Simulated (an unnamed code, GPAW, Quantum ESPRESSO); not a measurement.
**The valence band of KTaO3 as photoemission sees it**

Aim: the valence spectrum of KTaO3 from He I to hard X-rays, and which orbitals make each feature.

Program: unnamed code, Quantum ESPRESSO 7.5 and GPAW 26.7.0. Level of theory: DFT, PBE, plane-wave PAW, default files, scalar-relativistic, in the first sound run; inputs show where later runs differ. Results are calculated unless marked as measured.

**1. Starting point**

Symmetry: Pm-3m, No. 221, cubic system. Conventional cell: a = 3.988 Å, b = 3.988 Å, c = 3.988 Å, α = 90.00°, β = 90.00°, γ = 90.00°. Ta has 6 O at 1.99 Å nearest. Nearest to K lie 12 O at 2.82 Å. Nearest to O lie 2 Ta at 1.99 Å and 4 K at 2.82 Å. Farther neighbours and most contacts between anions are not listed.

**2. Self-consistent run, DOS and bands**

The base run gives the projected DOS, from which the spectra are built. The DOS is taken on a denser mesh than the density.

Input file input.yaml:

```yaml
crystal:
  lattice:
    - [3.9883, 0.0, 0.0]
    - [0.0, 3.9883, 0.0]
    - [0.0, 0.0, 3.9883]
  atoms:
    - { symbol: Ta, position: [0.0, 0.0, 0.0], spin: 0.6 }
    - { symbol: K, position: [0.5, 0.5, 0.5] }
    - { symbol: O, position: [0.0, 0.0, 0.5] }
    - { symbol: O, position: [0.0, 0.5, 0.0] }
    - { symbol: O, position: [0.5, 0.0, 0.0] }
magnetization:
  spin_polarized: true
kpoints:
  mp_grid: { grid: [6, 6, 6] }
  band_path:
    path:
      - [[0.0, 0.0, 0.0], [0.0, 0.5, 0.0], [0.5, 0.5, 0.0], [0.0, 0.0, 0.0], [0.5, 0.5, 0.5], [0.0, 0.5, 0.0]]
      - [[0.5, 0.5, 0.5], [0.5, 0.5, 0.0]]
    npoints: 15
scf:
  occupations: { method: fermi_dirac, width: 0.02 }
  n_extra_bands: 14
hamiltonian:
  xc: pbe
  pseudopotentials: { kind: paw }
output:
  forces: true
  stress: true
  dos:
    projected: true
    de: 0.05
    e_range: [-28, 12]
    nscf_kmesh: { grid: [12, 12, 12] }
  fatbands: true
```

Run with:

```console
$ dft run input.yaml --threads 4 --pin off --max-ram 8192MiB --backend cpu --events-out ev --progress --plain --runs-dir out
```

Numbers of over 12 decimals in the logs are rounded to 6 here.

The program printed:

```text
scf.n_extra_bands = 14 over 20 filled bands (N_el = 40.0): the run solves 34 bands
Engine: dft, aarch64-unknown-linux-gnu
Pseudopotentials: kind: paw
Pseudopotential: Ta, paw, valence charge 13, recommended cutoff 420 eV (normal), Ta.paw
Pseudopotential: K, paw, valence charge 9, recommended cutoff 420 eV (normal), K.paw
Pseudopotential: O, paw, valence charge 6, recommended cutoff 420 eV (normal), O.paw
Functional definition: PBE
  parameter kappa = 0.804
  parameter beta = 0.066725
  exchange = pbe_x(kappa = kappa, mu = beta*pi^2/3)
  correlation = pbe_c(beta = beta)
Crystal: 5 atoms, lattice volume = 63.440 Å³
Basis set: ecut = 420 eV, 1237 PW (Γ), exchange–correlation on 54×54×54 points (8 copies of the dense FFT grid, shifted against one another)
Bands: 34, of which v1, the nominal top of the filled ones, is band 20 counted from 1 (19 counted from 0)
Symmetry: 48 space group operations
Space group: Pm-3m (ITA 221), of the structure as read, at distance tolerance 4.0e-5 Å
Magnetic group: BNS 221.92 (UNI 1594), of the structure as read, at distance tolerance 4.0e-5 Å
k-points: 20 of 216
Non-local potential: Ta, projectors of the file, l = 0: 3, l = 1: 2, l = 2: 2, l = 3: 1
Non-local potential: K, projectors of the file, l = 0: 3, l = 1: 2, l = 2: 2
Non-local potential: O, projectors of the file, l = 0: 2, l = 1: 2, l = 2: 1
PAW form: soft (Blöchl's): semilocal exchange-correlation on the pseudo side does not see the compensation charge
PAW one-centre angular grid: Ta, 590 points (default); XC on 64 Gauss nodes
PAW one-centre angular grid: K, 110 points (default); XC on 64 Gauss nodes
PAW one-centre angular grid: O, 110 points (default); XC on 64 Gauss nodes
Initial density: superposition of atomic densities (chi_scale 0.1, normalization cell, long waves kept (reshape's long-wave potential 0.00 eV rms))
Starting moments: Σ|m| = 0.6 μB on 1 of 5 sites
Initial wavefunctions: pseudopotential atomic-orbital guess
Functional: x = pbe(κ = 0.804, μ = 0.219515), c = pbe(β = 0.066725)
SCF iter   1: F=—  HF=-13178.866021 eV  |F-HF|=—  |Δ(HF+E_count)|=         —  Δρ=3.14e-2 (↑3.14e-2 ↓2.80e-2)  dr2=1.88e0  dr2_m=4.97e-2  M=0.000 μB ∫|m|=0.059 μB  β_m=0.30  ethr=3.10e-3  ⟨swp⟩=6.0  Hψ=6781  notcnv=0  defer=9
Mixer restart at iter 1: flushing history
preconditioner: auto → Resta (q_TF=auto, 2.526 Å⁻¹)  ε∞=3.3  [insulator: Δε(μ)=2.446 eV  Ē_g=16.953 eV  σ=0.020 eV  W_gap=1.00  n_scr=18 (ndim 8)  ℏωp=25.5 eV  f_vac=0.000  D(μ)=0.00/eV (n_scr^D=0)  ε∞_Penn≈3.3]
spin=Collinear: Resta preconditioning applied to the charge; magnetization (m = ρ↑ − ρ↓) channel mixes plain (no charge-response kernel on spin).
SCF iter   2: F=—  HF=-13178.486905 eV  |F-HF|=—  |Δ(HF+E_count)|=   3.79e-1  Δρ=2.21e-2 (↑2.21e-2 ↓1.98e-2)  dr2=8.92e-1  dr2_m=2.45e-2  M=0.000 μB ∫|m|=0.051 μB  β_m=0.61  ethr=3.10e-3  ⟨swp⟩=1.9  Hψ=1851  notcnv=0  defer=295
SCF iter   3: F=—  HF=-13178.195421 eV  |F-HF|=—  |Δ(HF+E_count)|=   2.91e-1  Δρ=4.87e-3 (↑4.87e-3 ↓4.26e-3)  dr2=4.25e-2  dr2_m=2.78e-4  M=0.000 μB ∫|m|=0.016 μB  β_m=0.62  ethr=2.23e-3  ⟨swp⟩=2.4  Hψ=2290  notcnv=0  defer=302
SCF iter   4: F=—  HF=-13178.194952 eV  |F-HF|=—  |Δ(HF+E_count)|=   4.68e-4  Δρ=1.94e-3 (↑1.73e-3 ↓1.94e-3)  dr2=5.01e-3  dr2_m=5.12e-5  M=0.000 μB ∫|m|=0.007 μB  β_m=0.73  ethr=1.06e-4  ⟨swp⟩=2.0  Hψ=1974  notcnv=0  defer=302
SCF iter   5: F=—  HF=-13178.198183 eV  |F-HF|=—  |Δ(HF+E_count)|=   3.23e-3  Δρ=4.30e-4 (↑3.91e-4 ↓4.30e-4)  dr2=3.07e-4  dr2_m=4.26e-6  M=0.000 μB ∫|m|=0.002 μB  β_m=0.86  ethr=1.25e-5  ⟨swp⟩=2.8  Hψ=2273  notcnv=0  defer=301
SCF iter   6: F=—  HF=-13178.198464 eV  |F-HF|=—  |Δ(HF+E_count)|=   2.81e-4  Δρ=8.69e-5 (↑8.69e-5 ↓7.01e-5)  dr2=1.32e-5  dr2_m=7.11e-8  M=0.000 μB ∫|m|=0.000 μB  β_m=0.93  ethr=7.68e-7  ⟨swp⟩=2.1  Hψ=2051  notcnv=0  defer=301
SCF iter   7: F=—  HF=-13178.200022 eV  |F-HF|=—  |Δ(HF+E_count)|=   1.56e-3  Δρ=2.27e-5 (↑2.27e-5 ↓2.22e-5)  dr2=5.54e-7  dr2_m=6.07e-9  M=0.000 μB ∫|m|=0.000 μB  β_m=0.97  ethr=3.29e-8  ⟨swp⟩=2.0  Hψ=2160  notcnv=0  defer=301
SCF iter   8: F=—  HF=-13178.200023 eV  |F-HF|=—  |Δ(HF+E_count)|=   7.90e-7  Δρ=3.48e-6 (↑3.48e-6 ↓3.32e-6)  dr2=1.69e-8  dr2_m=6.45e-11  M=0.000 μB ∫|m|=0.000 μB  β_m=0.95  ethr=1.39e-9  ⟨swp⟩=2.1  Hψ=1992  notcnv=0  defer=301
SCF iter   9: F=-13178.200023 eV  HF=-13178.200023 eV  |F-HF|=1.64e-9  |Δ(HF+E_count)|=   1.90e-8  Δρ=1.45e-6 (↑1.45e-6 ↓1.44e-6)  dr2=1.79e-9  dr2_m=7.30e-12  M=0.000 μB ∫|m|=0.000 μB  ethr=4.23e-11  ⟨swp⟩=8.0  Hψ=6495  notcnv=0
SCF 1 converged in 9 iterations: F = -13178.200023 eV  dr2 = 1.79e-9
  greatest PAW one-centre occupation: 0.999 electrons in one spin orbital (limit 2), on the Ta atom at site 0 (counted from 0), in its partial waves of l = 0
WARN: the starting moments were not kept: the SCF closed with an absolute magnetisation of 9.4e-7 μB, where they sum to 0.6 μB in size (1 site). That is at most 0.1 of that sum. Measured as dr2_m measures the in/out step, that magnetisation stands 2.0e-13 eV from none, at or under the dr2_threshold of 1.0e-7 eV: it is no larger than a step whose dr2_m would equal this threshold. The system may hold no moment; this SC [...]
NSCF: frozen V_eff on 92 k-points
NSCF: frozen V_eff on 84 k-points
SCF converged after 9 iterations
Magnetization: 0.0000 μB (20.0000 up, 20.0000 down)
Absolute magnetization: 0.0000 μB (∫|ρ↑−ρ↓|, with the PAW one-centre terms)
Spin contamination: 0.0000 ħ² per cell (⟨S²⟩ above its minimum at these occupations)
Per-site moments (μB) at R_I (Å): [(-7.714585892689106e-8, 0.822586875), (1.0028434509146642e-9, 1.163314), (5.554643356423693e-8, 0.822586875), (5.554643348327277e-8, 0.822586875), (5.5546433569640816e-8, 0.822586875)]
Free energy (F): -13178.200023 eV
Harris-Foulkes:  -13178.200023 eV  (|F-HF|=1.64e-9)
Internal energy: -13178.200023 eV  (E = F + TS)
E sigma→0 (E₀):  -13178.200023 eV
Fermi energy:    9.907811 eV
--- Per-component energies (eV) ---
  E_band       = -251.879338
  E_kinetic    = 1146.680999
  E_local      = -2222.882649  (includes V_loc(G=0)·N_el)
  E_nonlocal   = 170.583211
  E_hartree    = 778.071564
  E_xc         = -576.217200
  E_vxc        = -653.018014  (∫ρ·V_xc dr)
  E_paw        = -9653.105992  (= ΣΔE_a)
  E_vpaw       = -249.393005  (= ΣTr[D̂ρ^β])
  E_aug_tail   = 0.007427  (compensation charges beyond the density's cutoff)
  E_ewald      = -2821.337382
  E_smearing   = -0.000000  (= −TS)
  E_closure    = 0.000000  (closes the sum)
  Σ components = -13178.200023   (vs F -13178.200023, Δ=0.00e0)
--- Forces (eV/Å), atoms counted from 1 ---
  atom   1  Ta    -0.00000000     0.00000000     0.00000000
  atom   2  K      0.00000000     0.00000000     0.00000000
  atom   3  O      0.00000000     0.00000000     0.00000000
  atom   4  O      0.00000000     0.00000000    -0.00000000
  atom   5  O      0.00000000    -0.00000000     0.00000000
  max |Σ_I F_I| component: 9.01e-30 eV/Å
--- Stress (GPa, compression-positive) ---
        5.406900      -0.000000       0.000000
        0.000000       5.406900       0.000000
        0.000000       0.000000       5.406900
  P = ⅓ Tr σ = 5.4069 GPa (54.069 kbar)
--- Band table (eV; the first three rows and the last of 40) ---
  k-point 0 ↑: bands = [... 16 lower, 7.7385, 8.1785, 8.1785, 8.1785, 11.0110, 11.0110, 11.0110, 15.4256, ... 10 higher]
  k-point 1 ↑: bands = [... 16 lower, 7.5084, 7.6175, 8.0666, 8.0666, 11.0492, 11.8004, 11.8004, 15.6210, ... 10 higher]
  k-point 2 ↑: bands = [... 16 lower, 6.8754, 7.3920, 7.9846, 7.9846, 11.1282, 13.1644, 13.1644, 15.6399, ... 10 higher]
  k-point 19 ↓: bands = [... 16 lower, 4.8996, 8.7894, 8.7894, 8.7894, 15.3003, 15.3003, 15.3003, 17.7024, ... 10 higher]
```

Wall time 15 s (4 threads of Arm Neoverse N1, shared host); peak memory 0.45 GiB; 57 s of CPU time.

This step gave:

```yaml
free_energy: -13178.2000 eV
fermi_energy: 9.908 eV
symmetry_operations: 48
pressure: 5.407 GPa
gap_on_the_k_mesh: 2.222 eV
zero_of_energy: valence-band maximum
share_of_occupied_states_in_no_projected_shell: 0.006 of the occupied states in the window
gap_on_the_path: 2.222 eV
least_direct_gap_on_the_path: 2.833 eV
valence_top_on_path: 0 eV
```

The electronic bands at the labelled points (eV, zero at the valence-band maximum; # counts the bands kept):

```
          point  up #9  up #10  up #11  up #12  down #9  down #10  down #11  down #12
              Γ  -1.05   -0.61   -0.61   -0.61    -1.05     -0.61     -0.61     -0.61
0.47 of the way  -1.59   -1.26   -0.76   -0.76    -1.59     -1.26     -0.76     -0.76
              X  -2.12   -1.50   -0.83   -0.83    -2.12     -1.50     -0.83     -0.83
0.47 of the way  -1.63   -1.37   -1.36   -0.60    -1.63     -1.37     -1.36     -0.60
              M  -1.63   -1.42   -1.42   -0.04    -1.63     -1.42     -1.42     -0.04
0.47 of the way  -1.56   -1.32   -1.30   -0.60    -1.56     -1.32     -1.30     -0.60
              Γ  -1.05   -0.61   -0.61   -0.61    -1.05     -0.61     -0.61     -0.61
0.53 of the way  -3.12   -0.76   -0.76   -0.50    -3.12     -0.76     -0.76     -0.50
              R  -3.89    0.00    0.00    0.00    -3.89      0.00      0.00      0.00
0.47 of the way  -3.10   -0.73   -0.59   -0.37    -3.10     -0.73     -0.59     -0.37
              X  -2.12   -1.50   -0.83   -0.83    -2.12     -1.50     -0.83     -0.83
      jump to R  -3.89    0.00    0.00    0.00    -3.89      0.00      0.00      0.00
0.53 of the way  -3.45   -0.62   -0.62   -0.02    -3.45     -0.62     -0.62     -0.02
              M  -1.63   -1.42   -1.42   -0.04    -1.63     -1.42     -1.42     -0.04
```

Of the projections kept (Ta s, Ta d, K s, K p, O p, not projected), the largest for each band there; the rest of the weight can lie on other orbitals:

```
point     up #9    up #10    up #11    up #12   down #9  down #10  down #11  down #12
    Γ  O p 0.99  O p 0.98  O p 0.98  O p 0.98  O p 0.99  O p 0.98  O p 0.98  O p 0.98
    X  O p 0.86  O p 0.97  O p 0.98  O p 0.98  O p 0.86  O p 0.97  O p 0.98  O p 0.98
    M  O p 0.95  O p 0.96  O p 0.96  O p 0.99  O p 0.95  O p 0.96  O p 0.96  O p 0.99
    Γ  O p 0.99  O p 0.98  O p 0.98  O p 0.98  O p 0.99  O p 0.98  O p 0.98  O p 0.98
    R  O p 0.60  O p 1.00  O p 1.00  O p 1.00  O p 0.60  O p 1.00  O p 1.00  O p 1.00
    X  O p 0.86  O p 0.97  O p 0.98  O p 0.98  O p 0.86  O p 0.97  O p 0.98  O p 0.98
```

The DOS has structure finer than the step of the table below, so its rows give means over 2 eV, whole bins alone (the curve runs from -19.0 to 13.1 eV). Peaks (eV: height): total -16.0: 9.69, -10.8: 27.4, -0.9: 7.21, 11.3: 8.96; O 2p -5.3: 2.85, -2.8: 4.40, -1.7: 2.95, -0.9: 6.89; K 3p -10.8: 26.7; Ta 5d -5.3: 0.941, -2.8: 1.20, 5.0: 2.64, 7.7: 0.865; K 4p* 10.1: 1.56, 10.9: 2.93, 11.3: 3.95.

* holds the states left over by the projection beside any projected weight of its own, shared among the starred shells. DOS against E, zero at the valence-band maximum; means over each step; 7 of 9 lines; values in states/eV/cell:

```
E (eV)  total     O 2p     K 3p    Ta 5d    K 4p*    Ta 6s   Ta 6p*
   -18  0.632  0.00217  0.00513   0.0459        0   0.0929  0.00230
   -16   2.37  0.00568   0.0139    0.214        0   0.0412   0.0404
   -14      0        0        0        0        0        0        0
   -12  0.202  0.00661    0.189  0.00510   1.3e-5   8.1e-6   1.5e-5
   -10   2.80   0.0430     2.70   0.0194   4.2e-4  0.00132   6.2e-4
    -8      0        0        0        0        0        0        0
    -6  0.682    0.465        0    0.156  0.00150   0.0529  0.00212
    -4   2.71     1.92        0    0.613   0.0498   0.0453   0.0301
    -2   3.83     3.28        0    0.389   0.0547  0.00972   0.0552
     0   1.78     1.73        0   0.0165   0.0147   1.5e-4   0.0130
     2  0.222   0.0173        0    0.201  0.00143   2.7e-5  0.00140
     4   1.50    0.347        0     1.10   0.0224  0.00122   0.0216
     6   1.31    0.370        0    0.819   0.0389  0.00242   0.0381
     8   1.40   0.0953        0    0.578    0.129   0.0953    0.126
    10   3.71    0.235        0    0.388     1.25    0.157     1.25
    12   3.00    0.219        0    0.315     1.14   0.0275     1.14
```

Simulated valence spectra by photon energy, shown to 13 eV, since a deeper line would dwarf them at some energies; the 100 % can be that line's tail at the edge; this run's widths, added to any smearing of the DOS itself: Gaussian 0.45 eV, Lorentzian 0.05 eV plus 0.05 an eV of depth. Table of intensity by binding energy, zero at the valence-band maximum; values in % of the maximum within 13 eV:

```
binding energy (eV)  21.2 eV  150 eV  1486.7 eV  5950 eV
               -1.0    0.938   0.823      0.363    0.807
               -0.5     1.91    1.60      0.484     1.03
                0.0     21.8    17.7       1.81     2.10
                0.5     57.0    45.9       4.81     6.27
                1.0     99.4    78.9       11.1     20.2
                1.5     60.9    47.2       9.53     21.6
                2.0     41.7    29.6       10.9     30.1
                2.5     71.5    46.9       23.3     67.9
                3.0     79.4    48.7       31.4     94.0
                3.5     62.5    37.1       27.7     84.2
                4.0     50.4    29.6       23.6     72.5
                4.5     34.8    21.0       16.5     51.9
                5.0     34.3    20.5       16.6     54.4
                5.5     23.6    14.2       11.6     38.7
                6.0     4.57    3.34       2.78     8.01
                6.5     1.79    1.86       1.64     3.77
                7.0     1.06    1.62       1.50     2.87
                7.5    0.721    1.69       1.63     2.69
                8.0    0.532    2.00       1.97     2.88
                8.5    0.412    2.64       2.64     3.48
                9.0    0.331    3.94       3.96     4.77
                9.5    0.272    7.00       7.04     7.84
               10.0        -    17.2       17.2     18.0
               10.5        -    63.7       63.7     63.9
               11.0        -    90.6       90.6     91.0
               11.5        -    28.3       28.5     29.7
               12.0        -    9.93       10.1     11.7
               12.5        -    5.54       5.83     7.86
```

Maxima picked by a test of local sharpness, so broad peaks and shoulders can be missing; peaks within 0.45 eV of a curve's cut are left out. Valence peaks, by row:

```
photon energy (eV)  binding energy (eV)  height (% of the maximum within 13 eV)  main shell  its share (%)
              21.2                5.179                                   35.52        O 2p           67.2
              21.2                2.779                                   84.77        O 2p          74.04
              21.2                1.029                                     100        O 2p           96.1
               150                16.33                                   60.51        O 2s          97.95
               150                10.83                                     100        K 3p          96.79
               150                5.129                                   21.06        O 2p          92.14
               150                2.779                                   53.24        O 2p          95.86
               150                1.029                                    79.3        O 2p          98.53
              1487                16.38                                   77.02        O 2s          88.33
              1487                10.83                                     100        K 3p          96.36
              1487                5.179                                   17.27       Ta 5d          80.58
              1487                2.879                                   31.96       Ta 5d             84
              1487                1.129                                   11.62        O 2p          46.37
              5950                16.43                                   175.4        O 2s           81.2
              5950                10.83                                     100        K 3p          90.64
              5950                5.179                                   57.45       Ta 5d          80.03
              5950                2.879                                   95.33       Ta 5d          93.04
              5950                1.179                                   22.49       Ta 5d          72.42
```

The intensity has structure finer than the step of the table below, so its rows give means over 1 eV, whole bins alone (the curve runs from -19.0 to 1.40 eV). Peaks (eV: height): Ta L-beta5 -3.5: 100.0; O K -2.8: 71.0, -1.0: 99.9.

Shapes are the site's partial DOS without matrix elements, which overweights lines from ligand s bands. Table of intensity by emission energy less the core level's binding energy, zero at the valence-band maximum; means over each step; values in % of the unpolarised maximum:

```
emission energy less the core level's binding energy (eV)  Ta L-beta5    O K
                                                      -18        21.9  0.115
                                                      -17        25.7  0.198
                                                      -16        25.9  0.211
                                                      -15        23.0  0.155
                                                      -14        19.8  0.164
                                                      -13        18.0  0.224
                                                      -12        18.0  0.504
                                                      -11        19.3   1.42
                                                      -10        21.8  0.810
                                                       -9        26.3  0.562
                                                       -8        34.0  0.794
                                                       -7        46.5   1.59
                                                       -6        64.2   8.61
                                                       -5        83.7   27.7
                                                       -4        97.3   43.7
                                                       -3        97.3   66.2
                                                       -2        83.1   61.9
                                                       -1        62.8   90.6
                                                        0        44.5   35.1
```

Sums over each group's atoms; left-over states aren't shared out by site. Site centres, by row:

```
group  element  shell  occupied states  centre of occupied part (eV)  centre up to the window's top (eV)
  Ta1       Ta     6s           0.4868                        -11.49                             -0.1407
  Ta1       Ta     5d            2.916                        -5.976                                2.71
   K2        K     4s           0.2067                        -10.72                               6.953
   K2        K     3p            5.823                        -10.88                              -10.88
   O3        O     2s             5.13                         -16.1                              -13.08
   O3        O     2p            14.89                        -2.395                             -0.9706
```

(Part 1 of 9 ends here.)

[Logs are printed without paths, hosts, clocks, repeated set-up lines and the standing remarks that a program may print on its own settings, such as how far it seeks lower states.]

[Hosts, paths, dates, database ids (printed as entryN), source tags and the programs' standing remarks are cut or masked in the printed files.]

[Maps of the electrostatic potential energy from the unnamed code leave out the sawtooth potential of an applied field or a dipole correction, so their vacuum need not be flat; work functions include it.]

[Peak lists hold at most the 14 tallest peaks of each spectrum; further lines can be left out.]
